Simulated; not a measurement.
## puckered GeS bilayer, AA: dipole of the cell against applied field, fitted and tested on a withheld row

System: puckered GeS bilayer, AA, 4 Ge and 4 S in the cell. Cell as run: a = 4.245, b = 3.706, c = 26.250 Å, angles 90.0, 90.0, 90.0°, 8 atoms. From the study “Puckered GeS bilayer (AA) in a perpendicular field”.

Method: plane-wave DFT, PBE-D3(BJ), built-in PAW; response to a field along the normal, atoms held. The program's warnings: dispersion switch in reach and xc potential rough in thin density. Semilocal functionals give gaps that are too small, and excitons are not included. Spin-orbit coupling is left out.

The table, with one value held back:

```csv
applied field (V/Å),dipole of the cell (e·Å)
-0.4,-0.3469
-0.3,-0.2600
-0.2,-0.1733
-0.1,-0.0866
-0.05,-0.0433
0,0.0000
0.05,0.0433
0.1,0.0866
0.2,0.1733
0.3,0.2600
0.4,?
```

Q: Choose a law, fit it, and give the withheld dipole of the cell (applied field = 0.4 V/Å).

**Law.** In a weak field the induced dipole is proportional to the field, so the points should lie on a straight line whose intercept is the permanent dipole. In symbols, p = c0 + c1 F, with dipole of the cell in e·Å.

**Fit.** Least squares on 10 rows: the means are -0.04 for F and -0.03469 for the value; the sums about the means are Sxx = 0.429 and Sxy = 0.371854. So c1 = Sxy/Sxx = 0.866793 and c0 = -0.03469 − c1 × (-0.04) = -1.8298e-5.

```csv
applied field (V/Å),computed,fit,computed − fit
-0.4,-0.3469,-0.34674,-0.00016
-0.3,-0.2600,-0.26006,0.00006
-0.2,-0.1733,-0.17338,0.00008
-0.1,-0.0866,-0.08670,0.00010
-0.05,-0.0433,-0.04336,0.00006
0,0.0000,-0.00002,0.00002
0.05,0.0433,0.04332,-0.00002
0.1,0.0866,0.08666,-0.00006
0.2,0.1733,0.17334,-0.00004
0.3,0.2600,0.26002,-0.00002
```

The slope, 0.867 e Å²/V, is the response of the cell; times 14.40 eV Å it is a polarisability volume α of 12.5 Å³. Over the cell's area of 15.73 Å², 4πα/A = 9.97 Å, which in a slab model is d (1 − 1/ε).

**Prediction.** At applied field = 0.4 V/Å the law predicts 0.34670 e·Å. The computed value is 0.3469 e·Å, 0.00020 above the prediction (0.1 % of it). The row lies beyond the fitted rows, so this is an extrapolation. The miss is 2.7 times the rms residual of the fit, 0.00007.

Wall times in the study that this comes from, which may hold more runs than are used here (PBE-D3(BJ), GeS, 8 atoms, k-mesh 10×12×1, cutoff 420 eV), all on 4 threads of Intel Xeon at 2.50GHz (Skylake/Cascade Lake), shared host:

| run | runs | wall time |
| --- | --- | --- |
| SCF, bands and DOS | 1 | 2.8 min |
| SCF and bands | 10 | 2.9 to 3.4 min each |

[Logs are printed without paths, hosts, clocks, repeated set-up lines and the standing remarks that a program may print on its own settings, such as how far it seeks lower states.]

[Hosts, paths, dates, database ids (printed as entryN), source tags and the programs' standing remarks are cut or masked in the printed files.]

[Maps of the electrostatic potential energy from the program leave out the sawtooth potential of an applied field or a dipole correction, so their vacuum need not be flat; planar profiles and work functions include it.]
